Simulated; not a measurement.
# What other settings do to the phonons of (GaAs)1(ZnS)3 [001] superlattice, started as zinc blende, part 2 of 2

Which inputs matter for the phonons of (GaAs)1(ZnS)3 [001] superlattice, started as zinc blende, and which break the run?

DFT PBEsol, scalar-relativistic, plane waves, PAW.

So far. Step 2 (Zone-centre response): Before it was imposed, the acoustic sum rule was missed by 1.5e-4 eV/Å². Small misses are needed for a sound result but don't prove that mesh and cutoff are converged. The lowest optical mode is real, 63.5 cm⁻¹.

The structure was built from a prototype and need not be the compound's stable phase.

## Step 3: Test: a smaller cell

The change under test: a smaller cell. A smaller cell should stiffen most modes. Against the base run the input also has a 2×2×1 q mesh and a cap on SCF iterations.

The input, input.yaml:

```yaml
crystal:
  lattice:
    - [2.5989811821, 2.5989811821, 0.0]
    - [-2.6081480136, 2.6081480136, 0.0]
    - [0.0, 0.0, 10.2073380014]
  atoms:
    - { symbol: As, position: [0.5, 1.0, 0.1270448096] }
    - { symbol: Ga, position: [0.0, 0.0, 0.0007663727] }
    - { symbol: S, position: [0.0, 0.5, 0.3822142802] }
    - { symbol: S, position: [0.5, 1.0, 0.6247518243] }
    - { symbol: S, position: [0.0, 0.5, 0.8665108656] }
    - { symbol: Zn, position: [0.5, 0.5, 0.256430391] }
    - { symbol: Zn, position: [0.0, 0.0, 0.4999124177] }
    - { symbol: Zn, position: [0.5, 0.5, 0.7423690391] }
kpoints:
  mp_grid: { grid: [8, 8, 4] }
hamiltonian:
  xc: pbesol
scf:
  occupations: { method: fixed }
  max_iter: 60
output:
  eigenvalues: true
phonons:
  method: dfpt
  dielectric: true
  rigid_motions: translations
  qmesh: [2, 2, 1]
  temperatures: { t_max: 1000, t_step: 50 }
  qpath:
    path:
      - [[0.0, 0.0, 0.0], [0.5, 0.0, 0.0], [0.5, 0.5, 0.0], [0.0, 0.5, 0.0], [0.0, 0.0, 0.0], [0.0, 0.0, 0.5], [0.5, 0.0, 0.5], [0.5, 0.5, 0.5], [0.0, 0.5, 0.5], [0.0, 0.0, 0.5]]
      - [[0.5, 0.0, 0.0], [0.5, 0.0, 0.5]]
      - [[0.0, 0.5, 0.0], [0.0, 0.5, 0.5]]
      - [[0.5, 0.5, 0.0], [0.5, 0.5, 0.5]]
    npoints: 10
```

Started as:

```
$ dft run input.yaml --threads 8 --pin off --max-ram 14336MiB --backend cpu --events-out ev --progress --plain --runs-dir out
```

Numbers of over 12 decimals in the logs are rounded to 6 here.

Output:

```text
Warning: phonons: the dynamical matrix that this run interpolates holds no multipole term above the dipole-dipole one, and a site of this crystal is no centre of inversion, so its interpolated transverse optical and acoustic branches and sound speeds can stay off near Gamma, and the density of states and the thermodynamics with them. What a run solves at a wave vector of phonons.qpoints, Gamma apart, where the deck admits one, is free of this, and under fd what a larger phonons.supercell samples
[...]
Crystal: 8 atoms, lattice volume = 138.381 Å³
Basis set: ecut = 420 eV, 2675 PW (Γ), exchange–correlation on 50×50×144 points (8 copies of the dense FFT grid, shifted against one another)
Bands: 50, of which v1, the nominal top of the filled ones, is band 41 counted from 1 (40 counted from 0)
Symmetry: 4 space group operations
k-points: 132 of 256 (irreducible under 1 space group operation, time reversal used)
[...]
SCF iter   1: F=—  HF=-21057.681080 eV  |F-HF|=—  |Δ(HF+E_count)|=         —  Δρ=5.48e-3  dr2=5.17e-2  ethr=1.77e-3  ⟨swp⟩=4.4  Hψ=24143  notcnv=0  defer=752
[...]
SCF iter  13: F=-21057.664207 eV  HF=-21057.664207 eV  |F-HF|=7.28e-11  |Δ(HF+E_count)|=  5.82e-11  Δρ=2.34e-7  dr2=6.29e-11  ethr=1.00e-12  ⟨swp⟩=13.3  Hψ=41253  notcnv=0
SCF 1 converged in 13 iterations: F = -21057.664207 eV  dr2 = 6.29e-11
[...]
── the response to a field inside a basis, on 12×12×4 k-points: an SCF that follows is theirs, and a resumed run solves both again ──
Bands: 42, of which v1, the nominal top of the filled ones, is band 41 counted from 1 (40 counted from 0)
k-points: 72 of 576 (time reversal used)
[...]
Eigensolver: Dense (72 Hₖ)
SCF iter   1: F=—  HF=-21057.400528 eV  |F-HF|=—  |Δ(HF+E_count)|=         —  Δρ=7.41e-4  dr2=2.78e-4  ethr=1.00e-1
[...]
SCF iter   6: F=-21057.400553 eV  HF=-21057.400553 eV  |F-HF|=3.03e-8  |Δ(HF+E_count)|=   8.61e-8  Δρ=7.56e-6  dr2=7.46e-8  ethr=5.79e-10
SCF 1 converged in 6 iterations: F = -21057.400553 eV  dr2 = 7.46e-8
[...]
WARN: field response: ε∞ stands inside a basis, on 12×12×4 points; the force constants stand on the 8×8×4 k-mesh, whose period is 10.68 times the interband length at k = (0.0000, 0.0000, 0.0000), direct gap 1.088 eV, under 14: take them and everything formed from them as unconverged, and compare with a denser kpoints.mp_grid
NSCF: frozen V_eff on 75 k-points
[...]
DFPT response loops at q = (0, -0.5, 0) (fractional): preconditioner auto → Resta (q_TF=auto, 2.500 Å⁻¹)  ε∞=8.3 (no band partly filled); β = 1.00, the filter's whole step (`scf.mixing.beta` (0.50) is not read by the response loops at its default; to damp them type it under 1.00, their step now; it binds the ground state too); Broyden in place of MSR1
[...]
SCF converged after 13 iterations
Free energy (F): -21057.664207 eV
[...]
Internal energy: -21057.664207 eV  (E = F + TS)
E sigma→0 (E₀):  -21057.664207 eV
Fermi energy:    9.621377 eV
[...]
--- Band table (eV; the first three rows and the last of 132) ---
  k-point 0: bands = [... 37 lower, 7.2696, 8.6899, 8.8478, 9.4002, 10.4885, 11.1316, 11.6392, 12.0901, ... 5 higher]
  k-point 1: bands = [... 37 lower, 7.4819, 8.2569, 8.7160, 9.3123, 10.6565, 11.1924, 11.8354, 11.9594, ... 5 higher]
  k-point 2: bands = [... 37 lower, 7.5612, 7.7407, 8.5401, 9.2188, 10.7818, 11.1561, 11.9909, 12.2836, ... 5 higher]
  k-point 131: bands = [... 37 lower, 5.3141, 5.3828, 6.2136, 6.2990, 11.6160, 12.1581, 12.1692, 12.3438, ... 5 higher]
[...]
k mesh reduced under 1 symmetry operation, with k and −k counted as one. Each operation leaves every solved perturbation unchanged. A smaller set is not considered because the run solves the response to a homogeneous field
  ASR residual: 2.031e-4 → 0.000e0 eV/Å²; symmetrization residual: 3.391e-5 eV/Å²
[...]
ε∞ (high-frequency dielectric tensor):
        7.524245     0.104562    -0.000000
        0.104562     7.524245     0.000000
       -0.000000     0.000000     7.309522
  ε⁰ (static dielectric tensor: ions relaxed, cell fixed):
       10.037405    -0.278832    -0.000000
       -0.278832    10.037405    -0.000000
       -0.000000    -0.000000     9.072527
  ε⁰ − ε∞ (ionic part):
        2.513160    -0.383394    -0.000000
       -0.383394     2.513160    -0.000000
       -0.000000    -0.000000     1.763004
  softest optical mode at Γ: 18.14 cm⁻¹; the repairs (sum rule, projections) moved no ω² at Γ by more than (2.78 cm⁻¹)²
  Born effective charges Z* (e; rows j = field, columns β = displacement):
    site 0:
        -1.51050   -0.17614   -0.00000
        -0.17614   -1.51050    0.00000
         0.00000   -0.00000   -1.34236
    site 1:
         2.35939   -0.12387   -0.00000
        -0.12387    2.35939   -0.00000
        -0.00000   -0.00000    1.77569
    site 2:
        -1.90808    0.01234    0.00000
         0.01234   -1.90808    0.00000
         0.00000   -0.00000   -1.89983
    site 3:
        -1.87566   -0.00862    0.00000
        -0.00862   -1.87566    0.00000
         0.00000    0.00000   -2.00967
    site 4:
        -2.13784    0.29402    0.00000
         0.29402   -2.13784    0.00000
         0.00000   -0.00000   -1.96145
    site 5:
         1.49521    0.00995   -0.00000
         0.00995    1.49521   -0.00000
         0.00000    0.00000    1.51252
    site 6:
         1.80799   -0.01268   -0.00000
        -0.01268    1.80799    0.00000
        -0.00000    0.00000    1.97827
    site 7:
         1.76949    0.00500   -0.00000
         0.00500    1.76949    0.00000
        -0.00000   -0.00000    1.94684
  Z* charge neutrality: 3.874e-2 e pre-enforcement
  solved inside a basis spanned on kpoints, on 12×12×4 k-points, its susceptibility summed on 14×14×6: ε∞ is read to err by 5.4e-2, Z* by 2.8e-2 e (field_mesh: kpoints solves on kpoints); Z* is corrected for what the basis lacks
  optical modes at Γ without the LO–TO term, one row a degenerate level:
      ω (cm⁻¹)  modes    IR ((D/Å)²/amu)
         18.14      1             0.0134
         44.01      1             0.0428
         56.17      1             0.0018
         62.83      1             0.0336
         66.66      1             0.0098
         69.46      1             0.0018
        155.63      1             0.0129
[...]
optical modes at Γ + LO–TO along q̂ = [1.0000, 0.0000, 0.0000]:
      ω (cm⁻¹)  modes    IR ((D/Å)²/amu)
[...]
optical modes at Γ + LO–TO along q̂ = [0.0000, 1.0000, 0.0000]:
      ω (cm⁻¹)  modes    IR ((D/Å)²/amu)
[...]
optical modes at Γ + LO–TO along q̂ = [0.0000, 0.0000, 1.0000]:
      ω (cm⁻¹)  modes    IR ((D/Å)²/amu)
[...]
304.20      1             9.1462
        314.93      1             0.2521
        327.79      1             0.2954
        334.24      1            10.5803
        355.69      1             0.1388
        369.40      1             2.3744
        375.41      1             0.0173
        379.82      1             0.5612
        381.31      1             8.5774
        388.97      1             5.5632
        393.78      1             3.9449
        410.36      1             0.0001
--- Phonons (arbitrary-q DFPT): 4 irreducible q on the 2×2×1 mesh ---
  q = [0.0000, 0.0000, 0.0000] (star 1, of the zone-centre solve; hermiticity 8.52e-7, symmetrization 1.87e-6): -0.00 -0.00 0.00 18.14 44.01 56.17 62.83 66.66 69.46 155.63 175.37 248.38 304.20 313.05 327.79 334.24 347.49 355.69 369.40 375.41 379.92 388.97 390.84 410.36
  q = [0.0000, -0.5000, 0.0000] (star 1, 16 solved perturbations in 1416 linear systems a pass and spin channel, the states on 102 of 256 k-point pairs; hermiticity 6.77e-7, symmetrization 1.11e-12): 27.39 33.12 36.95 39.20 57.20 67.69 96.48 99.27 187.65 203.09 206.63 231.71 306.53 321.74 342.89 346.47 353.34 363.05 365.07 365.18 377.29 388.81 409.74 417.17
[...]
sum rule: each row above includes the acoustic sum rule's correction from the zone centre's row sums; it moved no ω² by more than (0.92 cm⁻¹)²
  mesh force constants: q→R imaginary residual 0.00e0; ASR residual 2.031e-4 → 0.000e0 eV/Å²; symmetrization residual 1.776e-15 eV/Å²
  interpolated dispersion: 125 rows × 24 modes
  density of states and harmonic sums: on the 18×18×6 q-mesh, interpolated from the force constants of a 2×2×1 supercell (with the dipole–dipole term)
  largest difference from the sums on the solved wave vectors: F 1.17e-1 eV, S 1.80e-4 and C_V 6.23e-5 eV/K
  zero-point energy: 0.351668 eV/cell   skipped modes (ω ≤ 0): 104, of them read as no rigid motion or as one in doubt: 101 (2.747e-1 modes/cell left out, lowest -25.04 cm⁻¹)   left out of the sums: 1.15e-2 of the cell's modes: C_V's classical limit lies that fraction below 3 k_B per atom; for a crystal, a wire or a layer, F and S can be off by more, and a phonons.interpolated_qmesh denser along its periods is the remedy for the sampling
```

The job ended after 9.1 min (8 threads of Intel Xeon Platinum 8375C at 2.90GHz (Ice Lake), shared host; peak memory 4.3 GiB; 66 min of CPU time).

The run finished. A setting was moved off its sound value on purpose, so it serves as a test and not as the result.

The fault put into the input: a cell 5 % too short on each side.

## Step 4: Test: a typed displacement of 0.002 Å

The change under test: a typed displacement of 0.002 Å. A short step drowns in force noise and a long one picks up anharmonic terms. Against the base run the input also has finite displacements, to which this key belongs, in place of linear response, in the unit cell.

The input, input.yaml:

```yaml
crystal:
  lattice:
    - [2.7357696653, 2.7357696653, 0.0]
    - [-2.7454189617, 2.7454189617, 0.0]
    - [0.0, 0.0, 10.7445663173]
  atoms:
    - { symbol: As, position: [0.5, 1.0, 0.1270448096] }
    - { symbol: Ga, position: [0.0, 0.0, 0.0007663727] }
    - { symbol: S, position: [0.0, 0.5, 0.3822142802] }
    - { symbol: S, position: [0.5, 1.0, 0.6247518243] }
    - { symbol: S, position: [0.0, 0.5, 0.8665108656] }
    - { symbol: Zn, position: [0.5, 0.5, 0.256430391] }
    - { symbol: Zn, position: [0.0, 0.0, 0.4999124177] }
    - { symbol: Zn, position: [0.5, 0.5, 0.7423690391] }
kpoints:
  mp_grid: { grid: [8, 8, 4] }
hamiltonian:
  xc: pbesol
scf:
  occupations: { method: fixed }
output:
  eigenvalues: true
phonons:
  method: fd
  supercell: [1, 1, 1]
  amplitude: 0.002
```

Output:

```text
[...]
Crystal: 8 atoms, lattice volume = 161.401 Å³
Basis set: ecut = 420 eV, 3155 PW (Γ), exchange–correlation on 54×54×144 points (8 copies of the dense FFT grid, shifted against one another)
Bands: 50, of which v1, the nominal top of the filled ones, is band 41 counted from 1 (40 counted from 0)
Symmetry: 4 space group operations
k-points: 75 of 256 (time reversal used)
[...]
SCF iter   1: F=—  HF=-21058.695145 eV  |F-HF|=—  |Δ(HF+E_count)|=         —  Δρ=5.05e-3  dr2=5.66e-2  ethr=1.77e-3  ⟨swp⟩=4.9  Hψ=13250  notcnv=0  defer=447
[...]
SCF iter  14: F=-21058.675748 eV  HF=-21058.675748 eV  |F-HF|=0.00e0  |Δ(HF+E_count)|=  7.28e-12  Δρ=7.94e-8  dr2=1.49e-11  ethr=1.00e-12  ⟨swp⟩=11.1  Hψ=18416  notcnv=0
SCF 1 converged in 14 iterations: F = -21058.675748 eV  dr2 = 1.49e-11
[...]
Symmetry: 1 space group operations
k-points: 132 of 256 (time reversal used)
[...]
iter 1 solved again at ethr=7.83e-9 eV; its pass at ethr=3.10e-3 eV (dr2=6.42e-6 eV) is discarded
[...]
SCF iter   9: F=-21058.675729 eV  HF=-21058.675729 eV  |F-HF|=7.28e-12  |Δ(HF+E_count)|=  1.46e-11  Δρ=4.98e-8  dr2=3.57e-12  ethr=1.00e-12  ⟨swp⟩=5.2  Hψ=28820  notcnv=0
SCF 2 converged in 9 iterations: F = -21058.675729 eV  dr2 = 3.57e-12
[...]
SCF iter   5: F=-21058.675730 eV  HF=-21058.675730 eV  |F-HF|=7.28e-12  |Δ(HF+E_count)|=  7.28e-12  Δρ=3.00e-8  dr2=2.24e-12  ethr=1.00e-12  ⟨swp⟩=4.0  Hψ=28908  notcnv=0
SCF 3 converged in 5 iterations: F = -21058.675730 eV  dr2 = 2.24e-12
[...]
SCF iter   9: F=-21058.675735 eV  HF=-21058.675735 eV  |F-HF|=1.09e-11  |Δ(HF+E_count)|=    0.00e0  Δρ=3.95e-8  dr2=2.04e-12  ethr=1.00e-12  ⟨swp⟩=5.0  Hψ=28723  notcnv=0
SCF 4 converged in 9 iterations: F = -21058.675735 eV  dr2 = 2.04e-12
[...]
SCF iter   5: F=-21058.675736 eV  HF=-21058.675736 eV  |F-HF|=3.64e-12  |Δ(HF+E_count)|=  3.64e-12  Δρ=3.09e-8  dr2=2.42e-12  ethr=1.00e-12  ⟨swp⟩=4.0  Hψ=27788  notcnv=0
SCF 5 converged in 5 iterations: F = -21058.675736 eV  dr2 = 2.42e-12
[...]
SCF iter   9: F=-21058.675733 eV  HF=-21058.675733 eV  |F-HF|=7.28e-12  |Δ(HF+E_count)|=  1.09e-11  Δρ=2.11e-8  dr2=6.19e-13  ethr=1.00e-12  ⟨swp⟩=5.0  Hψ=28715  notcnv=0
SCF 6 converged in 9 iterations: F = -21058.675733 eV  dr2 = 6.19e-13
[...]
SCF iter   5: F=-21058.675731 eV  HF=-21058.675731 eV  |F-HF|=0.00e0  |Δ(HF+E_count)|=  3.64e-12  Δρ=3.05e-8  dr2=1.36e-12  ethr=1.00e-12  ⟨swp⟩=5.0  Hψ=26631  notcnv=0
SCF 7 converged in 5 iterations: F = -21058.675731 eV  dr2 = 1.36e-12
[...]
SCF iter   9: F=-21058.675734 eV  HF=-21058.675734 eV  |F-HF|=7.28e-12  |Δ(HF+E_count)|=  7.28e-12  Δρ=2.27e-8  dr2=7.45e-13  ethr=1.00e-12  ⟨swp⟩=5.0  Hψ=28756  notcnv=0
SCF 8 converged in 9 iterations: F = -21058.675734 eV  dr2 = 7.45e-13
[...]
SCF iter   5: F=-21058.675732 eV  HF=-21058.675732 eV  |F-HF|=0.00e0  |Δ(HF+E_count)|=  3.64e-12  Δρ=3.60e-8  dr2=1.49e-12  ethr=1.00e-12  ⟨swp⟩=5.0  Hψ=26988  notcnv=0
SCF 9 converged in 5 iterations: F = -21058.675732 eV  dr2 = 1.49e-12
[...]
SCF iter   8: F=-21058.675725 eV  HF=-21058.675725 eV  |F-HF|=3.64e-12  |Δ(HF+E_count)|=  2.18e-11  Δρ=4.61e-8  dr2=2.91e-12  ethr=1.00e-12  ⟨swp⟩=5.0  Hψ=31916  notcnv=0
SCF 10 converged in 8 iterations: F = -21058.675725 eV  dr2 = 2.91e-12
[...]
SCF iter   5: F=-21058.675724 eV  HF=-21058.675724 eV  |F-HF|=1.46e-11  |Δ(HF+E_count)|=  7.28e-12  Δρ=3.65e-8  dr2=1.69e-12  ethr=1.00e-12  ⟨swp⟩=4.1  Hψ=28634  notcnv=0
SCF 11 converged in 5 iterations: F = -21058.675724 eV  dr2 = 1.69e-12
[...]
SCF iter   8: F=-21058.675732 eV  HF=-21058.675732 eV  |F-HF|=7.28e-12  |Δ(HF+E_count)|=  1.09e-11  Δρ=5.27e-8  dr2=3.18e-12  ethr=1.00e-12  ⟨swp⟩=4.5  Hψ=30289  notcnv=0
SCF 12 converged in 8 iterations: F = -21058.675732 eV  dr2 = 3.18e-12
[...]
SCF iter   5: F=-21058.675731 eV  HF=-21058.675731 eV  |F-HF|=7.28e-12  |Δ(HF+E_count)|=  7.28e-12  Δρ=3.04e-8  dr2=1.87e-12  ethr=1.00e-12  ⟨swp⟩=4.2  Hψ=27599  notcnv=0
SCF 13 converged in 5 iterations: F = -21058.675731 eV  dr2 = 1.87e-12
[...]
SCF iter   9: F=-21058.675733 eV  HF=-21058.675733 eV  |F-HF|=3.64e-12  |Δ(HF+E_count)|=    0.00e0  Δρ=2.54e-8  dr2=1.23e-12  ethr=1.00e-12  ⟨swp⟩=5.0  Hψ=28751  notcnv=0
SCF 14 converged in 9 iterations: F = -21058.675733 eV  dr2 = 1.23e-12
[...]
SCF iter   5: F=-21058.675735 eV  HF=-21058.675735 eV  |F-HF|=7.28e-12  |Δ(HF+E_count)|=    0.00e0  Δρ=2.54e-8  dr2=1.47e-12  ethr=1.00e-12  ⟨swp⟩=5.0  Hψ=27038  notcnv=0
SCF 15 converged in 5 iterations: F = -21058.675735 eV  dr2 = 1.47e-12
[...]
SCF iter   9: F=-21058.675734 eV  HF=-21058.675734 eV  |F-HF|=3.64e-12  |Δ(HF+E_count)|=  3.64e-12  Δρ=3.44e-8  dr2=1.93e-12  ethr=1.00e-12  ⟨swp⟩=5.0  Hψ=28773  notcnv=0
SCF 16 converged in 9 iterations: F = -21058.675734 eV  dr2 = 1.93e-12
[...]
SCF iter   5: F=-21058.675736 eV  HF=-21058.675736 eV  |F-HF|=3.64e-12  |Δ(HF+E_count)|=  1.09e-11  Δρ=2.57e-8  dr2=1.52e-12  ethr=1.00e-12  ⟨swp⟩=5.0  Hψ=27031  notcnv=0
SCF 17 converged in 5 iterations: F = -21058.675736 eV  dr2 = 1.52e-12
SCF converged after 14 iterations
Free energy (F): -21058.675748 eV
[...]
Internal energy: -21058.675748 eV  (E = F + TS)
E sigma→0 (E₀):  -21058.675748 eV
Fermi energy:    7.457758 eV
[...]
--- Forces (eV/Å), atoms counted from 1 ---
  atom   1  As    -0.00000000     0.00000000     0.00033429
  atom   2  Ga     0.00000000     0.00000000    -0.00038632
  atom   3  S     -0.00000000    -0.00000000     0.00077417
  atom   4  S     -0.00000000    -0.00000000     0.00068696
  atom   5  S     -0.00000000     0.00000000     0.00060067
  atom   6  Zn     0.00000000     0.00000000    -0.00063288
  atom   7  Zn     0.00000000     0.00000000    -0.00056687
  atom   8  Zn     0.00000000     0.00000000    -0.00080882
  max |Σ_I F_I| component: 1.18e-6 eV/Å
--- Band table (eV; the first three rows and the last of 75) ---
  k-point 0: bands = [... 37 lower, 5.3131, 6.4171, 6.6288, 7.2129, 7.9243, 9.0444, 9.4212, 10.0223, ... 5 higher]
  k-point 1: bands = [... 37 lower, 5.4949, 5.9587, 6.5429, 7.1629, 8.3214, 9.1008, 9.4228, 9.8714, ... 5 higher]
  k-point 2: bands = [... 37 lower, 5.4815, 5.6707, 6.4349, 7.1106, 8.6764, 9.1243, 9.5505, 9.8579, ... 5 higher]
  k-point 74: bands = [... 37 lower, 3.7589, 3.8017, 4.5737, 4.6948, 9.5988, 9.7810, 10.1518, 10.3365, ... 5 higher]
--- Phonons: 16 displaced members + reference (amplitude 0.002 Å, Σ member SCF iterations 110) ---
  symmetry images taken by strict's conditions (phonons.symmetry_images: auto; settled by no image being taken that strict refuses)
  ASR residual: 1.351e-4 → 0.000e0 eV/Å²; symmetrization residual: 8.080e-5 eV/Å²
  largest component of a force at the reference: 8.1e-4 eV/Å
[...]
zero-point energy: 0.294225 eV/cell   skipped modes (ω ≤ 0): 3   left out of the sums: 8.14e-5 of the cell's modes: C_V's classical limit lies that fraction below 3 k_B per atom; for a crystal, a wire or a layer, F and S can be off by more, and a phonons.interpolated_qmesh denser along its periods is the remedy for the sampling
```

Run time: 2 min. Hardware: 8 threads; peak memory 1.4 GiB; 15 min of CPU time.

This step gave:

```yaml
sum_rule_residual_before_enforcement: 1.35e-4 eV/Å²
```

Without the LO-TO term. Patterns of degenerate modes are one choice out of their space. Modes at Γ, with each element's share of the kinetic energy:

```
mode  frequency (cm⁻¹)  symmetry  As %  Ga %  S %  Zn %
   1               0.0  acoustic    17    16   22    45
   2               0.0  acoustic    17    16   22    45
   3               0.0  acoustic    17    16   22    45
   4              63.5        B2    30     8    9    53
   5              68.4        B1    27    30   10    34
   6              72.3        B2     0    57   17    26
   7              76.2        B1     2     1   19    78
   8              84.1        B1     4     4   15    78
   9              86.7        B2     1     3   20    77
  10             128.6        A1    24    14   12    50
  11             144.6        A1     0     9   23    68
  12             208.0        A1     3    13    1    83
  13             232.7        B2     5    16   69    10
  14             256.5        B1     0     0   72    28
  15             259.5        A1    50    28   13     9
  16             261.4        B2    46     1   11    42
  17             272.2        B1     5     3   73    20
  18             276.3        A1     4     1   72    24
  19             287.6        B1     2     1   81    17
  20             297.3        B2     0     0   73    27
  21             300.9        B1    44    45    9     1
  22             314.6        B2     0     0   80    20
  23             314.8        A1     0     1   86    13
  24             327.8        A1     2    18   72     8
```

With finite displacements and a typed displacement of 0.002 Å in place of linear response, the modes at Γ move by less than 0.1 cm⁻¹.

## Step 5: Results

| Item | Value |
| --- | --- |
| highest optical mode at the zone centre (no LO-TO term), base | 328 cm⁻¹ |
| lowest optical zone-centre mode, base | 63.5 cm⁻¹ |
| highest optical mode at the zone centre (no LO-TO term), a typed displacement of 0.002 Å | 328 cm⁻¹ |
| lowest optical zone-centre mode, a typed displacement of 0.002 Å | 63.5 cm⁻¹ |

Of the tests that ran, the largest move (95.7 cm⁻¹) comes with a smaller cell. With a smaller cell the modes at Γ move by up to 95.7 cm⁻¹, and the result is not to be trusted. With finite displacements and a typed displacement of 0.002 Å in place of linear response, the modes at Γ move by less than 0.1 cm⁻¹. The starting cell was built on a prototype and not taken from a measurement, so the phase need not exist. These are harmonic frequencies at zero temperature: anharmonic shifts, linewidths and thermal expansion are left out.

[Logs are printed without paths, hosts, clocks, repeated set-up lines and the standing remarks that a program may print on its own settings, such as how far it seeks lower states.]

[Hosts, paths, dates, database ids (printed as entryN), source tags and the programs' standing remarks are cut or masked in the printed files.]
